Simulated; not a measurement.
# Electron–phonon scattering in MgB2 (P6/mmm), part 2 of 3

How good a conductor is MgB2 (P6/mmm) when only phonons scatter, and how much computing does the answer need?

DFT PBE, scalar-relativistic, plane waves, PAW; PAW set soft_1.

So far. Step 2 (Relaxation): The largest force is now zero by symmetry and the largest stress component 0.012 GPa. Step 3 (Relaxing tightly for phonons): The largest force is now zero by symmetry and the largest stress component 0.0055 GPa, small enough for phonons. The relaxed cell has a = 3.078, c = 3.515 Å (conventional setting).

### Step 4. Resistivity: q 3×3×2, k 9×9×6, scattering 12×12×12

Phonons, couplings and the Boltzmann equation in one run.

Input file input.yaml:

```yaml
crystal:
  lattice:
    - [3.07814045, 0.0, 0.0]
    - [-1.539070225, 2.6657478261, 0.0]
    - [0.0, 0.0, 3.5147603747]
  atoms:
    - { symbol: Mg, position: [0.0, 0.0, 0.0] }
    - { symbol: B, position: [0.3333333333, 0.6666666667, 0.5] }
    - { symbol: B, position: [0.6666666667, 0.3333333333, 0.5] }
kpoints:
  mp_grid: { grid: [9, 9, 6] }
hamiltonian:
  xc: pbe
  pseudopotentials: { kind: paw, paw: { folder: soft_1 } }
scf:
  occupations: { method: methfessel_paxton, width: 0.2 }
output:
  eigenvalues: true
phonons:
  method: dfpt
  qmesh: [3, 3, 2]
  temperatures: { t_max: 1000, t_step: 50 }
  qpath:
    path:
      - [[0.0, 0.0, 0.0], [0.5, 0.0, 0.0], [0.33333333, 0.33333333, 0.0], [0.0, 0.0, 0.0], [0.0, 0.0, 0.5], [0.5, 0.0, 0.5], [0.33333333, 0.33333333, 0.5], [0.0, 0.0, 0.5]]
      - [[0.5, 0.0, 0.5], [0.5, 0.0, 0.0]]
    npoints: 6
  electrical_resistivity:
    mesh: [12, 12, 12]
    temperatures: [20.0, 50.0, 80.0, 100.0, 150.0, 200.0, 273.0, 300.0, 400.0, 500.0, 600.0, 800.0]
  superconductivity: { mesh: [12, 12, 12] }
```

Command:

```
$ dft run input.yaml --threads 16 --pin off --max-ram 92160MiB --backend cuda --events-out ev --progress --plain --runs-dir out --max-vram 78GiB
```

Numbers of over 12 decimals in the logs are rounded to 6 here.

The log of the run:

```text
Warning: phonons: the dynamical matrix that this run interpolates holds no multipole term above the dipole-dipole one, and a site of this crystal is no centre of inversion, so its interpolated transverse optical and acoustic branches and sound speeds can stay off near Gamma, and the density of states and the thermodynamics with them. What a run solves at a wave vector of phonons.qpoints, Gamma apart, where the deck admits one, is free of this, and under fd what a larger phonons.supercell samples
[...]
Crystal: 3 atoms, lattice volume = 28.841 Å³
Basis set: ecut = 420 eV, 563 PW (Γ), exchange–correlation on 48×48×48 points (8 copies of the dense FFT grid, shifted against one another)
Bands: 12, of which v1, the nominal top of the filled ones, is band 8 counted from 1 (7 counted from 0)
Symmetry: 24 space group operations
k-points: 48 of 486
[...]
SCF iter   1: F=—  HF=-2237.071633 eV  |F-HF|=—  |Δ(HF+E_count)|=         —  Δρ=7.80e-2  dr2=2.95e0  ethr=3.10e-3  ⟨swp⟩=5.0  Hψ=2990  notcnv=0
[...]
SCF iter   2: F=—  HF=-2236.417083 eV  |F-HF|=—  |Δ(HF+E_count)|=   6.55e-1  S|Δr|=    0.00e0  Δρ=4.61e-2  dr2=1.15e0  ethr=3.10e-3  ⟨swp⟩=2.0  Hψ=1187  notcnv=0
[...]
SCF iter  10: F=-2236.023583 eV  HF=-2236.023583 eV  |F-HF|=0.00e0  |Δ(HF+E_count)|=  2.46e-11  S|Δr|=    0.00e0  Δρ=2.46e-8  dr2=5.56e-14  ethr=1.00e-12  ⟨swp⟩=5.0  Hψ=2183  notcnv=0
SCF 1 converged in 10 iterations: F = -2236.023583 eV  dr2 = 5.56e-14
[...]
SCF iter   1: F=—  HF=-2236.023553 eV  |F-HF|=—  |Δ(HF+E_count)|=         —  Δρ=2.89e-7  dr2=1.11e-11  ethr=4.42e-8  ⟨swp⟩=3.3  Hψ=4873  notcnv=0
eigensolver tolerance schedule: the retry pair's looser diagonalisation over-reported the residual by 638781.73 of it (diagonalisation noise at an unbounded share of the residual, at the tolerance the schedule requests for it); recorded, not acted on — ethr = c·dr2/N_el stays at c = 1.0e-1
[...]
SCF iter   2: F=—  HF=-2236.023583 eV  |F-HF|=—  |Δ(HF+E_count)|=   2.95e-5  S|Δr|=    0.00e0  Δρ=2.14e-7  dr2=7.41e-12  ethr=1.00e-12  ⟨swp⟩=3.4  Hψ=3260  notcnv=0
SCF iter   3: F=-2236.023583 eV  HF=-2236.023583 eV  |F-HF|=2.27e-12  |Δ(HF+E_count)|=  1.96e-11  S|Δr|=    0.00e0  Δρ=1.28e-7  dr2=2.12e-12  ethr=1.00e-12  ⟨swp⟩=2.0  Hψ=1445  notcnv=0
SCF 2 converged in 3 iterations: F = -2236.023583 eV  dr2 = 2.12e-12
[...]
SCF 3 converged in 10 iterations: F = -2236.023583 eV  dr2 = 5.70e-14
[...]
SCF converged after 10 iterations
[...]
mean free path at 80 K (of a tensor a third of its trace): 897 nm by what each carries, 644 by the Fermi surface alone
  Hall coefficient in a weak field at 80 K (a third of the trace): -3.503e-11 m³/C (how far it moves between the two finest meshes is not known); by each state's relaxation time: -2.525e-11 m³/C; by a constant relaxation time: 1.599e-11 m³/C
[...]
the resistivity times a path that all electrons share, by the Fermi surface of the deck's mesh alone (a third of the trace): 9.335e-16 Ω·m²
  not converged in the mesh (λ; λ_tr; the resistivity at 20 K by 84.37 %; the resistivity at 50 K by 31.76 %; the resistivity at 80 K by 38.06 %; the resistivity at 100 K by 36.51 %; the resistivity at 150 K by 24.68 %; the resistivity at 200 K by 22.18 %; the resistivity at 273 K by 22.54 %; the resistivity at 300 K by 22.53 %; the resistivity at 400 K by 22.30 %; the resistivity at 500 K by 21.97 %; the resistivity [...]
  vibrations of 18 cells: unjudged by the run; compare a larger repeat
  the changes of the potential over all sites missed a rigid shift's by 0.00 % (the site terms' by 0.00 %)
  between the force constants' wavevectors the phonons are obtained by Fourier interpolation alone: along a vector of fewer than three repeats the shortest translation of the supercell is 7.030 Å, and under 7.500 Å the phonon self-energy is left out by default: enlarge phonons.supercell (under dfpt, phonons.qmesh)
--- Superconductivity: potentials and phonons of a 3×3×2 supercell ---
           mesh         λ    ħω_log (meV)  μ* declared at (meV)
       12×12×12    0.8465          47.820               54.732
          6×6×6    0.5984          49.773               58.345
          3×3×3  128.8325          41.233               41.286
  λ by the species' shares of the modes' patterns: Mg 0.1199, B 0.7266
  with the Fermi level up to 99.8 meV (the hardest mode) off, states and modes as they are: density of states 0.3364 to 0.3574 /eV of one spin and cell, λ 0.8231 to 0.9781
  transition temperature on the deck's mesh (K), isotropic and anisotropic, restricted to the Fermi surface (FSR) and over the full bandwidth (FBW), and the last with the density of states resolved in a narrower window:
        μ*   McMillan   Allen–Dynes      iso. FSR      iso. FBW    aniso. FSR    aniso. FBW  narrow window
      0.08     32.652        34.400        33.125        33.111        58.239        58.879         58.844
      0.10     29.062        30.477        28.861        28.842        55.521        56.106         56.078
      0.12     25.591        26.731        24.860        24.839        53.017        53.552         53.528
      0.13     23.907        24.927        22.964        22.944        51.842        52.353         52.331
      0.14     22.260        23.172        21.139        21.121        50.716        51.204         51.185
      0.16     19.092        19.814        17.716        17.702        48.606        49.051         49.035
      0.20     13.333        13.769        11.817        11.816        44.906        45.274         45.265
  isotope coefficients −∂ln Tc/∂ln M under μ* = 0.13, the force constants as they are, of the isotropic transitions restricted to the Fermi surface and over the full bandwidth: Mg 0.031 and 0.031, B 0.401 and 0.401
  gaps at the Fermi level over the full bandwidth under μ* = 0.1, 14.027 K: 0.501 to 12.402 meV
[...]
not converged in the mesh (λ, the transition temperature): between neighbouring meshes, the two finest first, λ moves by 29.31 % and 21429.77 % and the anisotropic transition temperature over the full bandwidth at μ* = 0.13 by 55.12 % and 3085.13 %; converged means that the two finest part by at most 2.00 % and 5.00 %
  vibrations of 18 cells: unjudged by the run; compare a larger repeat
[...]
```

The job ended after 17 s (1 × NVIDIA GB200 with 16 threads of Arm Neoverse V2, shared host; peak memory 1.3 GiB).

Numbers from this step:

| Quantity | Value |
| --- | --- |
| zero point energy | 0.2599 eV/cell |
| share of imaginary modes in the plain interpolation between solved wavevectors | 0 |
| highest frequency, solved or plainly interpolated | 805.2 cm⁻¹ |
| Debye temperature (second moment) | 935 K |
| resistivity at 300 K | 7.592 μΩ cm, mean of the axes |
| coupling constant λ | 0.8465 |
| density of states at the Fermi level | 0.3442 states/eV a spin and cell |
| log mean phonon energy ħω_log | 47.82 meV |
| transport coupling constant λ_tr | 0.6497, 0.6497, 0.4606 (xx, yy, zz) |
| Drude plasma energy | 7.216, 7.216, 6.843 eV (xx, yy, zz) |
| resistivity times mean free path | 8.578, 8.578, 10.85 × 10⁻¹⁶ Ω m² (xx, yy, zz) |
| second-moment phonon energy ħω₂ | 54.73 meV |

Some points of the scattering mesh along the symmetry lines, up to three branches each (those of largest λ), at most 39 rows; the frequencies are those of the scattering step, which can differ from the solved and plainly interpolated ones; single rows converge slowly. Mode couplings:

```
    q1      q2    q3  branch  ħω (meV)     λ_q  half width (meV)
0.4167  0.1667     0       4     49.98   0.183             0.493
0.4167  0.1667     0       5     61.94   0.172             0.713
0.4167  0.1667     0       7     87.77  0.0398             0.331
     0       0  0.25       3     25.64   0.158             0.113
     0       0  0.25       4     33.32    6.16               7.4
     0       0  0.25       5     33.32    6.16               7.4
0.3333       0   0.5       5     53.76  0.0742             0.232
0.3333       0   0.5       6     74.12  0.0266             0.158
0.3333       0   0.5       8     91.01   0.049             0.439
     0       0   0.5       1     22.69    12.6              7.04
     0       0   0.5       2     22.69    12.6              7.04
     0       0   0.5       7     38.58   0.179             0.288
   0.5       0     0       4     51.65   0.165             0.476
   0.5       0     0       6     65.81   0.172             0.805
   0.5       0     0       7     89.03  0.0669             0.573
```

By its own test the run is not converged in the mesh. λ = 0.847 and 7.59 μΩ cm at 300 K. The run's own test puts 23 % between its two finest meshes on the component of the resistivity at 300 K that moves most, so it is not converged. By the run's own test λ moves by 29 % between its two finest scattering meshes.

### Step 5. Electron–phonon run: q 3×3×3, k 12×12×9, scattering 18×18×12

The next rung changes the q mesh, which sets the reach of the force constants and couplings; the k mesh of the density and its response; the scattering mesh, which samples the Fermi surface; the phonon self-energy between the q points, now taken in.

Changes to input.yaml since step 4:

```diff
@@ -10,3 +10,3 @@
 kpoints:
-  mp_grid: { grid: [9, 9, 6] }
+  mp_grid: { grid: [12, 12, 9] }
 hamiltonian:
@@ -20,3 +20,3 @@
   method: dfpt
-  qmesh: [3, 3, 2]
+  qmesh: [3, 3, 3]
   temperatures: { t_max: 1000, t_step: 50 }
@@ -28,4 +28,4 @@
   electrical_resistivity:
-    mesh: [12, 12, 12]
+    mesh: [18, 18, 12]
     temperatures: [20.0, 50.0, 80.0, 100.0, 150.0, 200.0, 273.0, 300.0, 400.0, 500.0, 600.0, 800.0]
-  superconductivity: { mesh: [12, 12, 12] }
+  superconductivity: { mesh: [18, 18, 12] }
```

The log of the run:

```text
[...]
Crystal: 3 atoms, lattice volume = 28.841 Å³
Basis set: ecut = 420 eV, 563 PW (Γ), exchange–correlation on 48×48×48 points (8 copies of the dense FFT grid, shifted against one another)
Bands: 12, of which v1, the nominal top of the filled ones, is band 8 counted from 1 (7 counted from 0)
Symmetry: 24 space group operations
k-points: 95 of 1296
[...]
0.12     16.421        16.885        15.500        15.484        36.930        36.929         36.930
      0.13     14.759        15.160        13.752        13.739        35.452        35.452         35.454
      0.14     13.179        13.523        12.120        12.109        34.047        34.048         34.049
      0.16     10.275        10.523         9.203         9.195        31.447        31.448         31.451
      0.20      5.577         5.694         4.751         4.745        27.029        27.029         27.033
[...]
vibrations of 27 cells: unjudged by the run; compare a larger repeat
[...]
[key lines of the parts left out:]
SCF converged after 8 iterations
```

It took 30 s on 1 × NVIDIA GB200 with 16 threads; peak memory 3.2 GiB.

Numbers from this step:

| Quantity | Value |
| --- | --- |
| zero point energy | 0.2665 eV/cell |
| highest frequency, solved or plainly interpolated | 814.2 cm⁻¹ |
| Debye temperature (second moment) | 958 K |
| resistivity at 300 K | 6.323 μΩ cm, mean of the axes |
| coupling constant λ | 0.6508 |
| density of states at the Fermi level | 0.35 states/eV a spin and cell |
| log mean phonon energy ħω_log | 59.67 meV |
| transport coupling constant λ_tr | 0.5791, 0.5791, 0.4153 (xx, yy, zz) |
| Drude plasma energy | 7.17, 7.17, 6.863 eV (xx, yy, zz) |
| resistivity times mean free path | 8.491, 8.491, 10.7 × 10⁻¹⁶ Ω m² (xx, yy, zz) |
| second-moment phonon energy ħω₂ | 65.04 meV |

By its own test the run is not converged in the mesh. λ = 0.651 and 6.32 μΩ cm at 300 K, against 0.847 and 7.59 in the run with q 3×3×2, k 9×9×6, scattering 12×12×12 (-23.1 % and -16.7 %).

### Step 6. Resistivity: q 6×6×4, k 12×12×12, scattering 24×24×16

The next rung changes the q mesh, which sets the reach of the force constants and couplings; the k mesh of the density and its response; the scattering mesh, which samples the Fermi surface.

Changes to input.yaml since step 5:

```diff
@@ -10,3 +10,3 @@
 kpoints:
-  mp_grid: { grid: [12, 12, 9] }
+  mp_grid: { grid: [12, 12, 12] }
 hamiltonian:
@@ -20,3 +20,3 @@
   method: dfpt
-  qmesh: [3, 3, 3]
+  qmesh: [6, 6, 4]
   temperatures: { t_max: 1000, t_step: 50 }
@@ -28,4 +28,4 @@
   electrical_resistivity:
-    mesh: [18, 18, 12]
+    mesh: [24, 24, 16]
     temperatures: [20.0, 50.0, 80.0, 100.0, 150.0, 200.0, 273.0, 300.0, 400.0, 500.0, 600.0, 800.0]
-  superconductivity: { mesh: [18, 18, 12] }
+  superconductivity: { mesh: [24, 24, 16] }
```

The log of the run:

```text
[...]
Crystal: 3 atoms, lattice volume = 28.841 Å³
Basis set: ecut = 420 eV, 563 PW (Γ), exchange–correlation on 48×48×48 points (8 copies of the dense FFT grid, shifted against one another)
Bands: 12, of which v1, the nominal top of the filled ones, is band 8 counted from 1 (7 counted from 0)
Symmetry: 24 space group operations
k-points: 133 of 1728
[...]
0.12     14.491        14.873        13.615        13.588        32.733        32.971         32.950
      0.13     12.909        13.236        11.971        11.947        31.279        31.505         31.486
      0.14     11.414        11.692        10.446        10.425        29.902        30.116         30.100
      0.16      8.699         8.895         7.753         7.737        27.367        27.560         27.548
      0.20      4.434         4.521         3.763         3.753        23.113        23.266         23.261
[...]
vibrations of 144 cells: unjudged by the run; compare a larger repeat
[...]
[key lines of the parts left out:]
SCF converged after 9 iterations
```

Wall time 2 min (1 × NVIDIA GB200 with 16 threads); peak memory 7 GiB.

Numbers from this step:

| Property | Result |
| --- | --- |
| zero point energy | 0.2645 eV/cell |
| highest frequency, solved or plainly interpolated | 837.7 cm⁻¹ |
| Debye temperature (second moment) | 949 K |
| resistivity at 300 K | 6.308 μΩ cm, mean of the axes |
| coupling constant λ | 0.6233 |
| density of states at the Fermi level | 0.3502 states/eV a spin and cell |
| log mean phonon energy ħω_log | 60.28 meV |
| transport coupling constant λ_tr | 0.5641, 0.5641, 0.4121 (xx, yy, zz) |
| Drude plasma energy | 7.158, 7.158, 6.791 eV (xx, yy, zz) |
| resistivity times mean free path | 8.52, 8.52, 10.61 × 10⁻¹⁶ Ω m² (xx, yy, zz) |
| second-moment phonon energy ħω₂ | 65.45 meV |

Some points of the scattering mesh along the symmetry lines, up to three branches each (those of largest λ), at most 39 rows; the frequencies are those of the scattering step, which can differ from the solved and plainly interpolated ones; single rows converge slowly. Mode couplings:

```
    q1      q2     q3  branch  ħω (meV)     λ_q  half width (meV)
0.4583  0.0833      0       4     52.46   0.166             0.504
0.4583  0.0833      0       6     60.17   0.234             0.933
0.4583  0.0833      0       7     89.22  0.0548              0.48
     0       0  0.125       3     14.16   0.253            0.0559
     0       0  0.125       7     68.64    2.33              12.1
     0       0  0.125       8     68.64    2.33              12.1
0.2917       0    0.5       3     35.14  0.0111            0.0151
0.2917       0    0.5       5      52.9  0.0108            0.0332
0.2917       0    0.5       8     89.57  0.0507             0.447
0.1667  0.1667    0.5       3     35.15  0.0134            0.0182
0.1667  0.1667    0.5       7     76.18  0.0162             0.104
0.1667  0.1667    0.5       8     87.62  0.0801             0.677
   0.5       0      0       4     52.46   0.155             0.469
   0.5       0      0       6     60.41   0.238             0.955
   0.5       0      0       7     88.21  0.0833             0.713
```

By its own test the run is not converged in the mesh. λ = 0.623 and 6.31 μΩ cm at 300 K, against 0.651 and 6.32 in the run with q 3×3×3, k 12×12×9, scattering 18×18×12 (-4.2 % and -0.2 %). N(E_F) moves by +0.1 % and the coupling-weighted phonon energy by +0.6 %; λ goes as N/ω², which would give -1.2 % if the matrix elements stayed.

(Part 2 of 3 ends here.)

[Logs are printed without paths, hosts, clocks, repeated set-up lines and the standing remarks that a program may print on its own settings, such as how far it seeks lower states.]

[Hosts, paths, dates, database ids (printed as entryN), source tags and the programs' standing remarks are cut or masked in the printed files.]
